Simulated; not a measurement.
# The MXene Ti3C2: bands and core levels, part 2 of 2

Aim: core-level components, unfolded bands and work function of the MXene Ti3C2.

DFT, PBE, plane-wave PAW, default files, scalar-relativistic.

So far, work function, upper face (eV): step 2 (relaxing the atoms) 4.44.

**3. Bands by layer (continued)**

Table of broadened DOS, unweighted empty DOS by E, zero at the Fermi level; read off at these points:

E (eV), broadened DOS, unweighted empty DOS (states/eV/cell) and a bar:
```
    -0.93       0.00 
    -0.82       0.00 
    -0.72       0.00 
    -0.62       0.01 
    -0.53       0.04 
    -0.42       0.13 #
    -0.33       0.34 ##
    -0.23       0.76 ###
    -0.12       1.41 ######
    -0.03       2.21 ##########
     0.07       2.98 ##############
     0.17       3.49 ################
     0.28       3.67 #################
     0.38       3.59 ################
     0.47       3.37 ###############
     0.57       3.15 ##############
     0.68       3.00 ##############
     0.78       2.94 ##############
     0.88       3.01 ##############
     0.97       3.23 ###############
     1.07       3.61 #################
     1.18       4.15 ###################
     1.27       4.79 ######################
     1.38       5.46 #########################
     1.48       6.04 ############################
     1.57       6.43 ##############################
     1.68       6.53 ##############################
```

Recipe: projected DOS times atomic cross section and asymmetry factor (linear light, 54.7° from the polarisation), occupied states only, Fermi edge at 77 K, a Lorentzian width of 0.05 eV growing by 0.08 eV per eV of binding energy, and a resolution of 0.15 eV. Each atom is damped by exp[−depth/(λ cos θ)], θ = 0° from the normal, λ from the universal curve. Curves are cut 10 eV under the photon energy, above any shell that the free atom's threshold puts out of reach, or at the lower edge of the window: 11.2 eV at 21.2 eV, 13.8 eV at 100 eV, 13.8 eV at 150 eV, 13.8 eV at 1486.7 eV and 13.8 eV at 9251.7 eV. A star in tables and legends marks shells that hold the states left over by the projection (1.3 % of the filled ones), a stand-in for orbitals that the files don't project on. Matrix elements of the solid and inelastic losses aren't modelled, nor non-dipole terms, which matter above 3 keV.

Share of each shell in the spectrum's area (%), by photon energy:

```tsv
shell	21.2 eV	100 eV	150 eV	1486.7 eV	9251.7 eV
Ti 4s	0.3	0.9	1.4	20.3	61.9
Ti 3d	52.8	78.7	77.8	36.3	3.5
C 2s	3.6	9.8	12.2	39.1	33.3
C 2p	43.3	10.5	8.4	3.0	0.4
```

Regions along c: top from 11.4 to 16.3 Å, middle from 9.3 to 10.5 Å. The top region's edge passes close to a layer, so the weights are only a guide.

States with weight above 0.08 nearest the zero at K of the zone, within the window kept, -5.6 to 1.7 eV (levels that the program groups as degenerate share a row):

```tsv
E (eV)	weight, total	weight, top	weight, middle
-4.58	1.00	0.21	0.07
-3.71	2.00	0.21	0.51
-3.48	1.00	0.25	0.04
-2.76	2.00	0.52	0.46
-0.18	1.00	0.46	0.03
-0.06	1.00	0.49	0.00
0.50	2.00	0.79	0.28
1.65	2.00	0.88	0.04
```

States with weight above 0.08 nearest the zero at Γ of the zone, within the window kept, -5.6 to 1.7 eV (levels that the program groups as degenerate share a row):

```tsv
E (eV)	weight, total	weight, top	weight, middle
-5.63	1.00	0.28	0.28
-3.11	1.00	0.30	0.09
-3.04	2.00	0.41	0.41
-1.99	2.00	0.66	0.03
-0.59	1.00	0.46	0.04
-0.43	1.00	0.48	0.00
0.44	2.00	0.44	0.83
0.65	1.00	0.18	0.39
1.54	2.00	0.92	0.01
1.60	2.00	0.47	0.83
```

States with weight above 0.08 nearest the zero at M of the zone, within the window kept, -5.6 to 1.7 eV (levels that the program groups as degenerate share a row):

```tsv
E (eV)	weight, total	weight, top	weight, middle
-5.43	1.00	0.18	0.16
-4.03	1.00	0.23	0.07
-2.96	1.00	0.23	0.27
-2.95	1.00	0.17	0.17
-2.94	1.00	0.28	0.20
-1.96	1.00	0.25	0.05
-1.66	1.00	0.20	0.38
0.24	1.00	0.49	0.00
0.24	1.00	0.49	0.01
1.56	1.00	0.40	0.03
```

The largest force component on a free atom is 0.005 eV/Å, so the atoms are at rest for these settings too. At the Fermi level the DOS is 5.50 states/eV a cell, and on the broadened curves Ti 3d holds 73 % of the total there.

**4. Core holes**

System of this step: Ti3C2. The cell holds 20 atoms: 12 Ti and 8 C. Its edges and angles: a = 6.197 Å, b = 6.197 Å, c = 19.800 Å, α = 90.0°, β = 90.0°, γ = 120.0°. It derives from Ti3C2. How the cell was made: MXene sheet; termination: bare; lattice typed at the start. Regions: L1, 4 atoms (4 Ti); L2, 4 atoms (4 C); L3, 4 atoms (4 Ti); in, 4 atoms (4 C); rest, 4 atoms (4 Ti). Vacuum lies along c.

Core levels are what XPS measures. Each chosen atom gets a core hole in a self-consistent pass of its own, in a cell repeated 2×2×1 to part the hole from its images.

The input, input.yaml:

```yaml
crystal:
  lattice:
    - [6.1966530721, 0.0, 0.0]
    - [-3.0983265361, 5.3664589789, 0.0]
    - [0.0, 0.0, 19.8]
  atoms:
    - { symbol: Ti, position: [0.1666666667, 0.3333333333, 0.6169473499] }
    - { symbol: Ti, position: [0.1666666667, 0.8333333333, 0.6169473499] }
    - { symbol: Ti, position: [0.6666666667, 0.3333333333, 0.6169473499] }
    - { symbol: Ti, position: [0.6666666667, 0.8333333333, 0.6169473499] }
    - { symbol: C, position: [0.0, 0.0, 0.5664725885] }
    - { symbol: C, position: [0.0, 0.5, 0.5664725885] }
    - { symbol: C, position: [0.5, 0.0, 0.5664725885] }
    - { symbol: C, position: [0.5, 0.5, 0.5664725885] }
    - { symbol: Ti, position: [0.3333333333, 0.1666666667, 0.5] }
    - { symbol: Ti, position: [0.3333333333, 0.6666666667, 0.5] }
    - { symbol: Ti, position: [0.8333333333, 0.1666666667, 0.5] }
    - { symbol: Ti, position: [0.8333333333, 0.6666666667, 0.5] }
    - { symbol: C, position: [0.1666666667, 0.3333333333, 0.4335274115] }
    - { symbol: C, position: [0.1666666667, 0.8333333333, 0.4335274115] }
    - { symbol: C, position: [0.6666666667, 0.3333333333, 0.4335274115] }
    - { symbol: C, position: [0.6666666667, 0.8333333333, 0.4335274115] }
    - { symbol: Ti, position: [0.0, 0.0, 0.3830526501] }
    - { symbol: Ti, position: [0.0, 0.5, 0.3830526501] }
    - { symbol: Ti, position: [0.5, 0.0, 0.3830526501] }
    - { symbol: Ti, position: [0.5, 0.5, 0.3830526501] }
kpoints:
  mp_grid: { grid: [6, 6, 1] }
scf:
  occupations: { method: fermi_dirac, width: 0.05 }
  n_extra_bands: 8
hamiltonian:
  xc: pbe
  pseudopotentials: { kind: paw }
output:
  forces: true
  write_potential: true
  volumetric_format: []
  core_levels:
    shells: { C: "1s", Ti: "2p" }
    counted_from: fermi_level
    add_spin: always
```

Run with:

```console
dft run input.yaml --threads 4 --pin off --max-ram 6144MiB --backend cpu --events-out ev --progress --plain --runs-dir out
```

The job ended after 10 min (4 threads of Arm Neoverse V2, shared host; peak memory 2.9 GiB).

The run ended with an error after its SCF loop had closed; no result of it is taken.

The program's message: “Error: core levels: 3 of 3 not solved. The first is Ti 0 2p: with spin the cell has a total moment of 0.4 μ_B and an absolute one of 8.9, more than its hole brings. Fix: type output.core_levels.add_sp …”

**5. A slab without images along the normal**

System of this step: Ti3C2. The cell holds 5 atoms: 3 Ti and 2 C. Its edges and angles: a = 3.098 Å, b = 3.098 Å, c = 19.800 Å, α = 90.0°, β = 90.0°, γ = 120.0°. It derives from Ti3C2. How the cell was made: MXene sheet; termination: bare; lattice typed at the start. Regions: L1, 1 atom (1 Ti); L2, 1 atom (1 C); L3, 1 atom (1 Ti); in, 1 atom (1 C); rest, 1 atom (1 Ti). Vacuum lies along c.

Cutting the Coulomb interaction along the normal removes the images by another route.

The input, input.yaml:

```yaml
crystal:
  lattice:
    - [3.0983265361, 0.0, 0.0]
    - [-1.549163268, 2.6832294894, 0.0]
    - [0.0, 0.0, 19.8]
  atoms:
    - { symbol: Ti, position: [0.3333333333, 0.6666666667, 0.6169473499] }
    - { symbol: C, position: [0.0, 0.0, 0.5664725885] }
    - { symbol: Ti, position: [0.6666666667, 0.3333333333, 0.5] }
    - { symbol: C, position: [0.3333333333, 0.6666666667, 0.4335274115] }
    - { symbol: Ti, position: [0.0, 0.0, 0.3830526501] }
  periodic: [true, true, false]
kpoints:
  mp_grid: { grid: [18, 18, 1] }
scf:
  occupations: { method: fermi_dirac, width: 0.05 }
  n_extra_bands: 8
hamiltonian:
  xc: pbe
  pseudopotentials: { kind: paw }
output:
  forces: true
  write_potential: true
  volumetric_format: []
  dos:
    projected: true
    de: 0.05
    e_range: [-30, 12]
    method: { smearing: { sigma: 0.15, scheme: gaussian } }
```

Elapsed: 5.9 s, on 4 threads; peak memory 0.73 GiB.

This step gave:

```
free energy             : -8002.8626 eV
energy at zero smearing : -8002.8400 eV
Fermi energy            : -4.426 eV
```

The DOS has structure finer than the step of the table below, so its rows give means over 0.5 eV, whole bins alone (the curve runs from -13.7 to 2.27 eV). Peaks (eV: height): total -3.92: 5.56, -2.83: 10.6, -0.12: 5.61, 1.68: 7.74; Ti 3d -10.03: 0.995, -2.83: 4.68, -0.12: 4.21, 1.68: 6.74; C 2p -4.72: 1.25, -3.92: 3.23, -2.83: 5.54; C 2s -10.03: 2.92; Ti 4s -10.32: 0.537, -4.72: 0.339, -3.92: 0.613, -0.12: 0.863.

* holds the states left over by the projection beside any projected weight of its own. Table of DOS by E, zero at the Fermi level; means over each step; values in states/eV/cell:

```tsv
E (eV)	total	Ti 3d	C 2p	C 2s	Ti 4s	Ti 4p*
-12.5	8.7e-5	0	0	3.5e-5	5.0e-5	1.1e-6
-12.0	0.156	0.00129	0.00123	0.0636	0.0875	0.00270
-11.5	0.498	0.0117	0.00691	0.218	0.249	0.0116
-11.0	0.627	0.0372	0.0133	0.315	0.243	0.0187
-10.5	1.93	0.256	0.0290	1.17	0.417	0.0575
-10.0	4.05	0.871	0.0282	2.71	0.329	0.112
-9.5	0.738	0.147	0.00282	0.539	0.0253	0.0237
-9.0	4.7e-5	8.2e-6	0	3.6e-5	1.4e-6	1.6e-6
-8.5	0	0	0	0	0	0
-8.0	0	0	0	0	0	0
-7.5	0	0	0	0	0	0
-7.0	0	0	0	0	0	0
-6.5	0	0	0	0	0	0
-6.0	0.00780	0.00241	0.00352	2.8e-5	0.00182	2.9e-5
-5.5	0.633	0.196	0.301	0.00403	0.125	0.00606
-5.0	1.80	0.577	0.888	0.0262	0.285	0.0242
-4.5	1.57	0.515	0.796	0.0343	0.202	0.0232
-4.0	3.54	0.970	2.04	0.0328	0.389	0.108
-3.5	3.07	1.11	1.60	0.0495	0.220	0.0782
-3.0	7.56	3.26	3.99	0.0424	0.109	0.153
-2.5	4.25	1.90	2.17	0.0385	0.0550	0.0870
-2.0	1.59	0.759	0.799	0.00197	0.00412	0.0216
-1.5	0.538	0.482	0.0428	0.00132	0.00135	0.0108
-1.0	1.24	1.11	0.0733	0.00532	0.0262	0.0259
-0.5	3.46	2.57	0.0849	0.0543	0.609	0.138
0.0	5.28	3.95	0.161	0.0863	0.718	0.366
0.5	3.27	2.79	0.123	0.0239	0.199	0.141
1.0	3.13	2.75	0.143	0.0113	0.151	0.0703
1.5	6.42	5.58	0.372	0.0397	0.286	0.147
2.0	5.05	4.51	0.226	0.0313	0.176	0.113
```

This run's widths, added to any smearing of the DOS itself: Gaussian 0.35 eV, Lorentzian 0.1 eV plus 0.05 an eV of depth. Intensity against binding energy, zero at the Fermi level; values in % of the maximum within 13 eV:

```tsv
binding energy (eV)	21.2 eV	40.8 eV	1486.7 eV	5414.7 eV
-1	0.778	1.09	0.921	0.945
0	21.6	40.8	38.2	42.9
1	14.0	23.9	14.6	8.45
2	26.4	28.1	10.5	3.97
3	92.0	91.4	36.0	18.4
4	43.7	39.1	25.3	32.5
5	21.4	20.2	16.9	24.1
6	2.83	2.80	2.98	3.89
7	1.01	1.16	2.17	2.36
8	0.899	1.28	3.88	3.98
9	2.19	3.75	14.5	14.2
10	13.6	24.2	98.5	97.1
11	3.75	7.12	36.8	44.6
12	-	2.01	11.9	16.1
13	-	0.639	2.94	3.56
```

From the Fermi level. Planar mean, electrostatic potential against z:

```tsv
z (Å)	planar mean, electrostatic potential (eV)
0	4.43
1	4.43
2	4.43
3	4.42
4	4.40
5	4.19
6	2.63
7	-6.66
8	-10.5
9	-6.25
10	-10.9
11	-8.03
12	-11.0
13	-3.60
14	3.20
15	4.27
16	4.41
17	4.42
18	4.43
19	4.43
20	4.43
21	4.43
22	4.43
23	4.43
24	4.43
25	4.43
26	4.43
27	4.43
28	4.43
29	4.43
30	4.43
31	4.43
32	4.43
```

Spectra as before, but with a recipe of its own (widths, and in some runs the light), which changes peak heights and what is resolved: Gaussian 0.35 eV, Lorentzian 0.1 eV plus 0.05 times the binding energy, linear light, analyser at 10°, emission 30° from the normal, Fermi edge at 77 K; some photon energies differ too.

The two runs compared:

```tsv
quantity	this run	base run	difference
work function, upper face (eV)	4.4262	4.4263	-1.0e-4
work function, lower face (eV)	4.4262	4.4263	-1.0e-4
DOS at the Fermi level (states/eV/cell)	5.496	5.4961	-1.0e-4
```

The work function move by 0.00 eV at most against the base run, so this change doesn't matter for them.

**6. Maps in the surface zone**

Analysers record intensity over the zone at fixed energy, so the same weights are taken on a square grid of wave vectors.

input.yaml, as its differences from that of step 5:

```diff
@@ -11,3 +11,2 @@
     - { symbol: Ti, position: [0.0, 0.0, 0.3830526501] }
-  periodic: [true, true, false]
 kpoints:
@@ -16,3 +15,3 @@
   occupations: { method: fermi_dirac, width: 0.05 }
-  n_extra_bands: 8
+  n_extra_bands: 6
 hamiltonian:
@@ -24,6 +23,18 @@
   volumetric_format: []
-  dos:
-    projected: true
-    de: 0.05
-    e_range: [-30, 12]
-    method: { smearing: { sigma: 0.15, scheme: gaussian } }
+  eigenstates:
+    kpoints:
+      - [0.2726569, -0.2662261, 0.0]
+      - [0.3332688, -0.296532, 0.0]
+      - [0.3938807, -0.326838, 0.0]
+      - [0.4544927, -0.357144, 0.0]
+      - [-0.4848954, -0.3874499, 0.0]
+      - [-0.4242835, -0.4177559, 0.0]
+      # [... 161 more points ...]
+      - [-0.0606119, 0.030306, 0.0]
+      - [0.0, 0.0, 0.0]
+    e_range: [-3.0, 1.5]
+    unfold:
+      supercell_matrix: [[1, 0, 0], [0, 1, 0], [0, 0, 1]]
+      layers:
+        axis: 3
+        edges: [0.176768, 0.424242, 0.469697, 0.530303, 0.575758, 0.823232]
```

Elapsed: 8.9 s, on 4 threads; peak memory 0.67 GiB; 34 s of CPU time.

Numbers from this step:

```yaml
free_energy: -8002.8625 eV
energy_at_zero_smearing: -8002.8399 eV
fermi_energy: 2.453 eV
```

A(k, E = +0.00 eV), top over kx and ky. Zero: Fermi level; centre [0, 0, 0]; axes [1, 0, 0], [0, 1, 0].

Ten even steps from '0' (0.21 eV⁻¹) to '9' (2.77 eV⁻¹):
```
1376335100488840015336731
2542354113544453114532452
4110014445211125444100114
4110024445211125444200114
2542454103544453014542452
1376335100488840015336731
3593115200442440025113953
5851027421321231247201585
1531149552321232559411351
0331286213432343126821330
0255555212100012125555520
2342113533000003353112432
4530001152000002511000354
2342113533000003353112432
0255555212100012125555520
0331286213432343126821330
1531149552321232559411351
5851027421321231247201585
3593115200442440025113953
1376335100488840015336731
2542454103544453014542452
4110024445211125444200114
4110014445211125444100114
2542354113544453114532452
1376335100488840015336731
```
Columns: kx (Å⁻¹) from -1.48 to 1.48; rows upwards: ky (Å⁻¹) from -1.48 to 1.48.

A(k, E = -0.50 eV), top over kx and ky. Zero: Fermi level; centre [0, 0, 0]; axes [1, 0, 0], [0, 1, 0].

Ten even steps from '_' (0.07 eV⁻¹) to '@' (1.94 eV⁻¹):
```
....________::**++::__________::++**::________....
::..____..**::..--..__________..--..::**..____..::
====--++++......::..__________..::......++++--====
++==::==++......::..__________..::......++==::==++
::..____..++::..--..__________..--..::++..____..::
....________..**++::__________::++**..________....
..____________..==--..........--==..____________..
________________..==--..::..--==..________________
..______________..++==++--++==++..______________..
++..__________..::++++##%%##++++::..__________..++
::++--________..::**%%@@@@@@%%**::..________--++::
....::**::....--**##@@@@@@@@@@##**--....::**::....
..__..::**++==++==##@@@@@@@@@@##==++==++**::..__..
....::**::....--**##@@@@@@@@@@##**--....::**::....
::++--________..::**%%@@@@@@%%**::..________--++::
++..__________..::++++##%%##++++::..__________..++
..______________..++==++--++==++..______________..
________________..==--..::..--==..________________
..____________..==--..........--==..____________..
....________..**++::__________::++**..________....
::..____..++::..--..__________..--..::++..____..::
++==::==++......::..__________..::......++==::==++
====--++++......::..__________..::......++++--====
::..____..**::..--..__________..--..::**..____..::
....________::**++::__________::++**::________....
```
Columns: kx (Å⁻¹) from -1.48 to 1.48; rows upwards: ky (Å⁻¹) from -1.48 to 1.48.

Levels are drawn here with a half width of 0.1 eV, so heights of A(k,E) don't compare between steps with other widths.

In the map at +0.00 eV the intensity peaks 1.43 Å⁻¹ from the map's centre (the map runs past the first zone), and 62 % of the points pass 30 % of that peak; the grid step of 0.12 Å⁻¹ is coarse against sharp contours.

**7. What came out**

| Quantity | Value |
| --- | --- |
| work function | 4.43 eV |
| Ti 3d centre of the filled part above −10 eV, from the plotted curve, layer 1 | -2.21 eV |
| Ti 3d centre of the filled part above −10 eV, from the plotted curve, layer 3 | -2.69 eV |

**Reading.** The Fermi level of the MXene Ti3C2 lies 4.43 eV below the vacuum. A full set of core levels wasn't obtained: the program found some holes in another magnetic state than the cell without them, and gave no levels for those. At 21.2 eV the valence spectrum has its highest listed peaks within 10.8 eV at 0.1 eV (Ti 3d), 2.9 eV (C 2p) and 3.9 eV (C 2p). At 1486.7 eV the valence spectrum has its highest listed peaks within 13 eV at 0.2 eV (Ti 3d), 2.9 eV (Ti 3d), 3.9 eV (mixed, Ti 3d leading) and 10.1 eV (C 2s). The shell named is the one with most of the intensity, cross sections included, not always the one with most states there. In the main run, from 1486.7 eV towards hard X-rays the Ti 4s share grows by 42 points, as its cross section falls more slowly with photon energy than those of the shells it gains on. With Coulomb interaction cut along the normal, the work function stays within 0.02 eV. Small or evenly spaced maxima in the DOS and spectra can be ripples of the k-mesh.

[Logs are printed without paths, hosts, clocks, repeated set-up lines and the standing remarks that a program may print on its own settings, such as how far it seeks lower states.]

[Hosts, paths, dates, database ids (printed as entryN), source tags and the programs' standing remarks are cut or masked in the printed files.]

[Maps of the electrostatic potential energy from the program leave out the sawtooth potential of an applied field or a dipole correction, so their vacuum need not be flat; work functions include it.]
